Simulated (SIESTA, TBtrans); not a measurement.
# Transport through 1 layer of CaO(001) between Li(100) leads, first of a series, part 2 of 2

How does the conductance change along a series of junctions, the first being 1 layer of CaO(001) between Li(100) leads? The current runs along the third cell vector; the first and last atoms are layers of the leads.

SIESTA 5.4.2 and TBtrans 5.4.2; PBE, numerical atomic orbitals (DZP), PseudoDojo norm-conserving files converted to PSML; Green functions with half-infinite leads (the session's first sound run).

So far, transmission at the Fermi level: step 4 (T(E) at 0 V, 15 atoms, case layers 1) 0.209; step 6 (16 atoms, case layers 2) 0.0259. Also open channels of the lead: step 4 1.23.

## 8. Transmission at zero bias, 19 atoms, case layers 3

This step: PBE, numerical atomic orbitals (DZP), PseudoDojo norm-conserving files converted to PSML; Hamiltonian of the periodic cell between leads' self-energies (TBtrans 5.4.2).

Input file TBT.fdf:

```
TS.Voltage 0 eV
TBT.HS DEV.TSHS
%block TBT.k
  14 0 0 0.0
  0 14 0 0.0
  0 0 1 0.0
%endblock TBT.k
%block TBT.Contour.line
  from -1.02 eV to 1.02 eV
  delta 0.04 eV
  method mid-rule
%endblock TBT.Contour.line
TBT.T.Bulk true
TBT.DOS.Gf true
TBT.T.Eig 0
TBT.Elecs.Eta 0.0001 eV
%include DEV.fdf
```

On the command line:

```console
> OMP_NUM_THREADS=1 mpirun -n 4 tbtrans TBT.fdf > s2.tbt0.out
```

The job ended after 5.3 s (4 MPI ranks of Arm Neoverse V2, shared host; peak memory 0.19 GiB).

One spin. Table of transmission by energy, zero at the Fermi level:

```
energy (eV)  transmission
     -1.000       0.00368
     -0.920       0.00377
     -0.880       0.00379
     -0.800       0.00385
     -0.720       0.00392
     -0.640       0.00400
     -0.600       0.00405
     -0.520       0.00415
     -0.440       0.00426
     -0.360       0.00440
     -0.320       0.00447
     -0.240       0.00464
     -0.160       0.00484
     -0.120       0.00495
     -0.040       0.00521
      0.000       0.00535
      0.040       0.00550
      0.120       0.00581
      0.160       0.00599
      0.240       0.00641
      0.320       0.00685
      0.360       0.00709
      0.440       0.00753
      0.520       0.00803
      0.600       0.00875
      0.640       0.00911
      0.720        0.0100
      0.800        0.0113
      0.880        0.0127
      0.920        0.0131
      1.000        0.0148
```

The conductance is 0.00536 G0, 0.026 times that of the case layers 1. The thermopower is negative, since T(E) rises through the Fermi level. Per area that is a resistance of 0.285 Ω µm².

## 9. The junction at zero bias, 20 atoms, case layers 4

This step: PBE, numerical atomic orbitals (DZP), PseudoDojo norm-conserving files converted to PSML; periodic run of the junction (SIESTA 5.4.2).

System of this step: 4 layers of CaO(001) between Li(100) leads. The cell holds 20 atoms: 12 Li, 4 O and 4 Ca. Its edges and angles: a = 3.440 Å, b = 3.440 Å, c = 30.180 Å, α = 90.0°, β = 90.0°, γ = 90.0°. Regions: left electrode layer, 4 atoms (4 Li); scattering region, 12 atoms (4 Li, 4 O and 4 Ca); right electrode layer, 4 atoms (4 Li). The structure's axis is c.

Changed here: layers 4.

Input file DEV.fdf:

```
SystemLabel DEV
NumberOfAtoms 20
NumberOfSpecies 3
%block ChemicalSpeciesLabel
  1 3 Li
  2 8 O
  3 20 Ca
%endblock ChemicalSpeciesLabel
LatticeConstant 1.0 Ang
%block LatticeVectors
  3.440000 0.000000 0.000000
  0.000000 3.440000 0.000000
  0.000000 0.000000 30.180000
%endblock LatticeVectors
AtomicCoordinatesFormat Ang
%block AtomicCoordinatesAndAtomicSpecies
  0.000000 0.000000 0.860000 1
  1.720000 1.720000 2.580000 1
  0.000000 0.000000 4.300000 1
  1.720000 1.720000 6.020000 1
  0.000000 0.000000 7.740000 1
  1.720000 1.720000 9.460000 1
  1.720000 1.720000 11.460000 2
  0.000000 0.000000 11.460000 3
  0.000000 0.000000 13.880000 2
  1.720000 1.720000 13.880000 3
  1.720000 1.720000 16.300000 2
  0.000000 0.000000 16.300000 3
  0.000000 0.000000 18.720000 2
  1.720000 1.720000 18.720000 3
  0.000000 0.000000 20.720000 1
  1.720000 1.720000 22.440000 1
  0.000000 0.000000 24.160000 1
  1.720000 1.720000 25.880000 1
  0.000000 0.000000 27.600000 1
  1.720000 1.720000 29.320000 1
%endblock AtomicCoordinatesAndAtomicSpecies
XC.Functional GGA
XC.Authors PBE
PAO.BasisSize DZP
PAO.EnergyShift 0.01 Ry
PAO.SplitNorm 0.15
Mesh.Cutoff 300 Ry
ElectronicTemperature 300 K
Spin non-polarized
MaxSCFIterations 200
SCF.MustConverge true
SCF.DM.Tolerance 0.0001
SCF.H.Tolerance 0.001 eV
SCF.Mixer.Method Pulay
SCF.Mixer.Weight 0.05
SCF.Mixer.History 10
WriteMullikenPop 1
PAO.Polarization.NonPerturbative true
%block kgrid.MonkhorstPack
  8 0 0 0.0
  0 8 0 0.0
  0 0 2 0.0
%endblock kgrid.MonkhorstPack
%block TS.Elecs
  Left
  Right
%endblock TS.Elecs
%block TS.Elec.Left
  HS ELEC.TSHS
  DM-init bulk
  chemical-potential Left
  semi-inf-direction -A3
  electrode-position 1
  bulk true
  Eta 0.0001 eV
  Out-of-core true
  tbt.Out-of-core false
%endblock TS.Elec.Left
%block TS.Elec.Right
  HS ELEC.TSHS
  DM-init bulk
  chemical-potential Right
  semi-inf-direction +A3
  electrode-position end -1
  bulk true
  Eta 0.0001 eV
  Out-of-core true
  tbt.Out-of-core false
%endblock TS.Elec.Right
%block TS.ChemPots
  Left
  Right
%endblock TS.ChemPots
%block TS.ChemPot.Left
  mu V/2
  contour.eq
    begin
      C-Left
      T-Left
    end
%endblock TS.ChemPot.Left
%block TS.Contour.C-Left
  part circle
  from -70.0 eV + V/2 to -10 kT + V/2
  points 40
  method g-legendre
%endblock TS.Contour.C-Left
%block TS.Contour.T-Left
  part tail
  from prev to inf
  points 10
  method g-fermi
%endblock TS.Contour.T-Left
%block TS.ChemPot.Right
  mu -V/2
  contour.eq
    begin
      C-Right
      T-Right
    end
%endblock TS.ChemPot.Right
%block TS.Contour.C-Right
  part circle
  from -70.0 eV - V/2 to -10 kT - V/2
  points 40
  method g-legendre
%endblock TS.Contour.C-Right
%block TS.Contour.T-Right
  part tail
  from prev to inf
  points 10
  method g-fermi
%endblock TS.Contour.T-Right
TS.Elecs.Neglect.Principal true
TS.Contours.Eq.Pole 2.5 eV
%block TS.Contours.nEq
  neq
%endblock TS.Contours.nEq
%block TS.Contour.nEq.neq
  part line
  from -|V|/2 - 5 kT to |V|/2 + 5 kT
  delta 0.02 eV
  method mid-rule
%endblock TS.Contour.nEq.neq
Diag.ParallelOverK true
SaveElectrostaticPotential true
DM.UseSaveDM true
SolutionMethod diagon
TS.HS.Save true
```

On the command line:

```console
> OMP_NUM_THREADS=1 mpirun -n 4 siesta DEV.fdf > s3.scf0.out
```

It took 23 s on 4 MPI ranks; peak memory 0.94 GiB.

Counted from each run's Fermi level, the end layer's on-site energies lie 0.011 eV from those of the bulk electrode, a small step on average.

## 10. T(E) at 0 V, 20 atoms, case layers 4

This step: PBE, numerical atomic orbitals (DZP), PseudoDojo norm-conserving files converted to PSML; Hamiltonian of the periodic cell between leads' self-energies (TBtrans 5.4.2).

TBT.fdf is that of step 8.

On the command line:

```console
> OMP_NUM_THREADS=1 mpirun -n 4 tbtrans TBT.fdf > s3.tbt0.out
```

It took 5.9 s on 4 MPI ranks; peak memory 0.19 GiB.

One spin. The transmission by energy, zero at the Fermi level:

energy (eV), transmission and a bar:
```
   -1.000    0.00069 
   -0.960    0.00070 
   -0.880    0.00072 
   -0.840    0.00072 
   -0.800    0.00073 
   -0.720    0.00075 
   -0.680    0.00077 
   -0.640    0.00078 
   -0.560    0.00081 
   -0.520    0.00083 
   -0.440    0.00086 #
   -0.400    0.00088 #
   -0.360    0.00091 #
   -0.280    0.00096 #
   -0.240    0.00099 #
   -0.200    0.00102 #
   -0.120    0.00110 #
   -0.080    0.00114 #
   -0.040    0.00119 ##
    0.000    0.00124 ##
    0.040    0.00130 ##
    0.080    0.00136 ##
    0.120    0.00143 ##
    0.200    0.00158 ###
    0.240    0.00168 ###
    0.280    0.00178 ####
    0.360    0.00202 ####
    0.400    0.00217 #####
    0.440    0.00233 #####
    0.520    0.00272 #######
    0.560    0.00295 ########
    0.640    0.00352 #########
    0.680    0.00388 ###########
    0.720    0.00428 ############
    0.800    0.00529 ###############
    0.840    0.00592 #################
    0.880    0.00666 ####################
    0.960    0.00853 ##########################
    1.000    0.00972 ##############################
```

The conductance is 0.00124 G0, 0.0060 times that of the case layers 1. The thermopower is negative, since T(E) rises through the Fermi level. By hand: Mott's formula S = −(π²k²T/3e) d ln T/dE has the factor 7.33 µV/K × eV at 300 K; T(−0.05 eV) = 0.001177 and T(+0.05 eV) = 0.001312 give a slope of 1.08 per eV and S ≈ -7.92 µV/K, against -7.97 from the full integral. Per area that is a resistance of 1.23 Ω µm².

## 11. The junction at zero bias, 23 atoms, case layers 5

This step: PBE, numerical atomic orbitals (DZP), PseudoDojo norm-conserving files converted to PSML; periodic run of the junction (SIESTA 5.4.2).

System of this step: 5 layers of CaO(001) between Li(100) leads. The cell holds 23 atoms: 13 Li, 5 O and 5 Ca. Its edges and angles: a = 3.440 Å, b = 3.440 Å, c = 34.320 Å, α = 90.0°, β = 90.0°, γ = 90.0°. Regions: left electrode layer, 4 atoms (4 Li); scattering region, 15 atoms (5 Li, 5 O and 5 Ca); right electrode layer, 4 atoms (4 Li). The structure's axis is c.

Changed here: layers 5.

Edit DEV.fdf of step 9 so:

```diff
@@ -1,3 +1,3 @@
 SystemLabel DEV
-NumberOfAtoms 20
+NumberOfAtoms 23
 NumberOfSpecies 3
@@ -12,3 +12,3 @@
   0.000000 3.440000 0.000000
-  0.000000 0.000000 30.180000
+  0.000000 0.000000 34.320000
 %endblock LatticeVectors
@@ -30,8 +30,11 @@
   1.720000 1.720000 18.720000 3
-  0.000000 0.000000 20.720000 1
-  1.720000 1.720000 22.440000 1
-  0.000000 0.000000 24.160000 1
-  1.720000 1.720000 25.880000 1
-  0.000000 0.000000 27.600000 1
-  1.720000 1.720000 29.320000 1
+  1.720000 1.720000 21.140000 2
+  0.000000 0.000000 21.140000 3
+  1.720000 1.720000 23.140000 1
+  0.000000 0.000000 24.860000 1
+  1.720000 1.720000 26.580000 1
+  0.000000 0.000000 28.300000 1
+  1.720000 1.720000 30.020000 1
+  0.000000 0.000000 31.740000 1
+  1.720000 1.720000 33.460000 1
 %endblock AtomicCoordinatesAndAtomicSpecies
```

On the command line:

```console
> OMP_NUM_THREADS=1 mpirun -n 4 siesta DEV.fdf > s4.scf0.out
```

It took 31 s on 4 MPI ranks; peak memory 0.98 GiB.

Counted from each run's Fermi level, the end layer's on-site energies lie 3.7e-4 eV from those of the bulk electrode, a small step on average.

## 12. Transmission at zero bias, 23 atoms, case layers 5

This step: PBE, numerical atomic orbitals (DZP), PseudoDojo norm-conserving files converted to PSML; Hamiltonian of the periodic cell between leads' self-energies (TBtrans 5.4.2).

TBT.fdf is that of step 10.

On the command line:

```console
> OMP_NUM_THREADS=1 mpirun -n 4 tbtrans TBT.fdf > s4.tbt0.out
```

Elapsed: 6.6 s, on 4 MPI ranks; peak memory 0.2 GiB.

One spin. Transmission against energy, zero at the Fermi level:

```csv
energy (eV),transmission
-1.000,1.4e-4
-0.920,1.5e-4
-0.880,1.5e-4
-0.800,1.5e-4
-0.720,1.6e-4
-0.640,1.7e-4
-0.600,1.7e-4
-0.520,1.8e-4
-0.440,1.9e-4
-0.360,2.1e-4
-0.320,2.2e-4
-0.240,2.4e-4
-0.160,2.6e-4
-0.120,2.7e-4
-0.040,3.1e-4
0.000,3.3e-4
0.040,3.5e-4
0.120,4.0e-4
0.160,4.3e-4
0.240,5.0e-4
0.320,6.0e-4
0.360,6.6e-4
0.440,8.1e-4
0.520,0.00101
0.600,0.00130
0.640,0.00149
0.720,0.00199
0.800,0.00277
0.880,0.00398
0.920,0.00484
1.000,0.00731
```

The conductance is 3.3e-4 G0, 0.0016 times that of the case layers 1. The thermopower is negative, since T(E) rises through the Fermi level. Per area that is a resistance of 4.66 Ω µm².

## 13. The junction at zero bias, 24 atoms, case layers 6

This step: PBE, numerical atomic orbitals (DZP), PseudoDojo norm-conserving files converted to PSML; periodic run of the junction (SIESTA 5.4.2).

System of this step: 6 layers of CaO(001) between Li(100) leads. The cell holds 24 atoms: 12 Li, 6 O and 6 Ca. Its edges and angles: a = 3.440 Å, b = 3.440 Å, c = 35.020 Å, α = 90.0°, β = 90.0°, γ = 90.0°. Regions: left electrode layer, 4 atoms (4 Li); scattering region, 16 atoms (4 Li, 6 O and 6 Ca); right electrode layer, 4 atoms (4 Li). The structure's axis is c.

Changed here: layers 6.

Edit DEV.fdf of step 11 so:

```diff
@@ -1,3 +1,3 @@
 SystemLabel DEV
-NumberOfAtoms 23
+NumberOfAtoms 24
 NumberOfSpecies 3
@@ -12,3 +12,3 @@
   0.000000 3.440000 0.000000
-  0.000000 0.000000 34.320000
+  0.000000 0.000000 35.020000
 %endblock LatticeVectors
@@ -32,9 +32,10 @@
   0.000000 0.000000 21.140000 3
-  1.720000 1.720000 23.140000 1
-  0.000000 0.000000 24.860000 1
-  1.720000 1.720000 26.580000 1
-  0.000000 0.000000 28.300000 1
-  1.720000 1.720000 30.020000 1
-  0.000000 0.000000 31.740000 1
-  1.720000 1.720000 33.460000 1
+  0.000000 0.000000 23.560000 2
+  1.720000 1.720000 23.560000 3
+  0.000000 0.000000 25.560000 1
+  1.720000 1.720000 27.280000 1
+  0.000000 0.000000 29.000000 1
+  1.720000 1.720000 30.720000 1
+  0.000000 0.000000 32.440000 1
+  1.720000 1.720000 34.160000 1
 %endblock AtomicCoordinatesAndAtomicSpecies
```

On the command line:

```console
> OMP_NUM_THREADS=1 mpirun -n 4 siesta DEV.fdf > s5.scf0.out
```

It took 35 s on 4 MPI ranks; peak memory 1 GiB.

Counted from each run's Fermi level, the end layer's on-site energies lie 0.011 eV from those of the bulk electrode, a small step on average.

## 14. T(E) at 0 V, 24 atoms, case layers 6

This step: PBE, numerical atomic orbitals (DZP), PseudoDojo norm-conserving files converted to PSML; Hamiltonian of the periodic cell between leads' self-energies (TBtrans 5.4.2).

TBT.fdf is that of step 12.

On the command line:

```console
> OMP_NUM_THREADS=1 mpirun -n 4 tbtrans TBT.fdf > s5.tbt0.out
```

Elapsed: 7.7 s, on 4 MPI ranks; peak memory 0.21 GiB.

One spin. The transmission by energy, zero at the Fermi level:

```csv
energy (eV),transmission
-1.000,2.9e-5
-0.920,3.0e-5
-0.800,3.3e-5
-0.720,3.4e-5
-0.600,3.8e-5
-0.520,4.1e-5
-0.440,4.5e-5
-0.320,5.3e-5
-0.240,6.0e-5
-0.160,6.9e-5
-0.040,8.6e-5
0.000,9.4e-5
0.040,1.0e-4
0.160,1.4e-4
0.240,1.7e-4
0.320,2.2e-4
0.440,3.4e-4
0.520,4.8e-4
0.600,6.9e-4
0.720,0.00135
0.800,0.00230
0.920,0.00569
1.000,0.0102
```

The conductance is 9.5e-5 G0, 4.5e-4 times that of the case layers 1. The thermopower is negative, since T(E) rises through the Fermi level. Per area that is a resistance of 16.1 Ω µm².

## 15. Self-consistent junction, 0 V, 27 atoms, case layers 7

This step: PBE, numerical atomic orbitals (DZP), PseudoDojo norm-conserving files converted to PSML; periodic run of the junction (SIESTA 5.4.2).

System of this step: 7 layers of CaO(001) between Li(100) leads. The cell holds 27 atoms: 13 Li, 7 O and 7 Ca. Its edges and angles: a = 3.440 Å, b = 3.440 Å, c = 39.160 Å, α = 90.0°, β = 90.0°, γ = 90.0°. Regions: left electrode layer, 4 atoms (4 Li); scattering region, 19 atoms (5 Li, 7 O and 7 Ca); right electrode layer, 4 atoms (4 Li). The structure's axis is c.

Changed here: layers 7.

Edit DEV.fdf of step 13 so:

```diff
@@ -1,3 +1,3 @@
 SystemLabel DEV
-NumberOfAtoms 24
+NumberOfAtoms 27
 NumberOfSpecies 3
@@ -12,3 +12,3 @@
   0.000000 3.440000 0.000000
-  0.000000 0.000000 35.020000
+  0.000000 0.000000 39.160000
 %endblock LatticeVectors
@@ -34,8 +34,11 @@
   1.720000 1.720000 23.560000 3
-  0.000000 0.000000 25.560000 1
-  1.720000 1.720000 27.280000 1
-  0.000000 0.000000 29.000000 1
-  1.720000 1.720000 30.720000 1
-  0.000000 0.000000 32.440000 1
-  1.720000 1.720000 34.160000 1
+  1.720000 1.720000 25.980000 2
+  0.000000 0.000000 25.980000 3
+  1.720000 1.720000 27.980000 1
+  0.000000 0.000000 29.700000 1
+  1.720000 1.720000 31.420000 1
+  0.000000 0.000000 33.140000 1
+  1.720000 1.720000 34.860000 1
+  0.000000 0.000000 36.580000 1
+  1.720000 1.720000 38.300000 1
 %endblock AtomicCoordinatesAndAtomicSpecies
```

On the command line:

```console
> OMP_NUM_THREADS=1 mpirun -n 4 siesta DEV.fdf > s6.scf0.out
```

Wall time 40 s (4 MPI ranks); peak memory 1.1 GiB.

Counted from each run's Fermi level, the end layer's on-site energies lie 4.5e-4 eV from those of the bulk electrode, a small step on average.

## 16. Transmission at zero bias, 27 atoms, case layers 7

This step: PBE, numerical atomic orbitals (DZP), PseudoDojo norm-conserving files converted to PSML; Hamiltonian of the periodic cell between leads' self-energies (TBtrans 5.4.2).

TBT.fdf is that of step 14.

On the command line:

```console
> OMP_NUM_THREADS=1 mpirun -n 4 tbtrans TBT.fdf > s6.tbt0.out
```

The job ended after 8.9 s (4 MPI ranks; peak memory 0.22 GiB).

One spin. Transmission against energy, zero at the Fermi level:

| energy (eV) | transmission |
| --- | --- |
| -1.000 | 6.2e-6 |
| -0.920 | 6.5e-6 |
| -0.800 | 6.9e-6 |
| -0.720 | 7.4e-6 |
| -0.600 | 8.3e-6 |
| -0.520 | 9.1e-6 |
| -0.440 | 1.0e-5 |
| -0.320 | 1.2e-5 |
| -0.240 | 1.4e-5 |
| -0.160 | 1.7e-5 |
| -0.040 | 2.2e-5 |
| 0.000 | 2.5e-5 |
| 0.040 | 2.8e-5 |
| 0.160 | 4.0e-5 |
| 0.240 | 5.3e-5 |
| 0.320 | 7.2e-5 |
| 0.440 | 1.2e-4 |
| 0.520 | 1.8e-4 |
| 0.600 | 3.0e-4 |
| 0.720 | 7.0e-4 |
| 0.800 | 0.00141 |
| 0.920 | 0.00497 |
| 1.000 | 0.00931 |

The conductance is 2.5e-5 G0, 1.2e-4 times that of the case layers 1. The thermopower is negative, since T(E) rises through the Fermi level. Per area that is a resistance of 60.7 Ω µm².

## 17. Side by side

The series side by side:

| case | conductance (G₀) | thermopower (μV/K) |
| --- | --- | --- |
| layers 1 | 0.2083 | -5.239 |
| layers 2 | 0.02587 | -3.579 |
| layers 3 | 0.005357 | -4.926 |
| layers 4 | 0.001244 | -7.974 |
| layers 5 | 3.28e-4 | -11.44 |
| layers 6 | 9.47e-5 | -16.10 |
| layers 7 | 2.51e-5 | -19.90 |

The runs together. Table of transmission by energy, zero at the Fermi level:

```csv
energy (eV),layers 1,layers 2,layers 3,layers 5,layers 6,layers 7
-1.000,0.0947,0.0175,0.00368,1.4e-4,2.9e-5,6.2e-6
-0.920,0.102,0.0180,0.00377,1.5e-4,3.0e-5,6.5e-6
-0.800,0.110,0.0187,0.00385,1.5e-4,3.3e-5,6.9e-6
-0.680,0.121,0.0194,0.00396,1.6e-4,3.6e-5,7.7e-6
-0.600,0.126,0.0200,0.00405,1.7e-4,3.8e-5,8.3e-6
-0.520,0.131,0.0206,0.00415,1.8e-4,4.1e-5,9.1e-6
-0.400,0.142,0.0215,0.00433,2.0e-4,4.8e-5,1.1e-5
-0.280,0.162,0.0227,0.00455,2.3e-4,5.6e-5,1.3e-5
-0.200,0.177,0.0235,0.00473,2.5e-4,6.4e-5,1.6e-5
-0.120,0.189,0.0244,0.00495,2.7e-4,7.4e-5,1.8e-5
0.000,0.209,0.0259,0.00535,3.3e-4,9.4e-5,2.5e-5
0.120,0.224,0.0274,0.00581,4.0e-4,1.2e-4,3.5e-5
0.200,0.239,0.0287,0.00620,4.6e-4,1.5e-4,4.6e-5
0.280,0.245,0.0301,0.00662,5.5e-4,2.0e-4,6.1e-5
0.400,0.253,0.0323,0.00732,7.3e-4,2.9e-4,1.0e-4
0.520,0.213,0.0347,0.00803,0.00101,4.8e-4,1.8e-4
0.600,0.231,0.0364,0.00875,0.00130,6.9e-4,3.0e-4
0.640,0.236,0.0373,0.00911,0.00149,8.5e-4,3.8e-4
0.680,0.222,0.0381,0.00953,0.00171,0.00107,5.1e-4
0.800,0.255,0.0408,0.0113,0.00277,0.00230,0.00141
0.840,0.261,0.0418,0.0122,0.00330,0.00307,0.00212
0.920,0.222,0.0435,0.0131,0.00484,0.00569,0.00497
1.000,0.222,0.0455,0.0148,0.00731,0.0102,0.00931
```

## 18. The series

This step: conductance over a series of junctions (SIESTA post-processed).

The members are gathered to read the trend.

Table of conductance by layers:

```
layers  conductance (G0 = 2e²/h, a cell)
  1.00                             0.208
  2.00                            0.0259
  3.00                           0.00536
  4.00                           0.00124
  5.00                            3.3e-4
  6.00                            9.5e-5
  7.00                            2.5e-5
```

## 19. Summary of results

```yaml
conductance_layers_1: 0.208 G₀
conductance_layers_7: 2.5e-5 G₀
```

The conductance goes from 0.208 to 2.5e-5 G0 as the number of layers goes from 1 to 7, falling at every step. Past the first member it decays as exp(−βx) with β = 1.37 per layer. By hand from the second and last members: ln(0.0259 / 2.5e-5) / (7 − 2) = 1.39. In the case layers 1 the junction passes 17 % of what the lead's channels allow. The geometry stands as built, unrelaxed. The transverse mesh and the energy step were not refined, so the conductance is not shown to be converged. The barrier is strained to the lead's lattice, with one termination and registry; semilocal functionals give it too small a gap. Of the session's 25 records, 9 are not shown: repeated electrode runs and relaxations, cycles of the same form as earlier ones, some side tests of settings, or summaries that rest on unsound runs.

[Logs are printed without paths, hosts, clocks, repeated set-up lines and the standing remarks that a program may print on its own settings, such as how far it seeks lower states.]

[Hosts, paths, dates, database ids (printed as entryN), source tags and the programs' standing remarks are cut or masked in the printed files.]
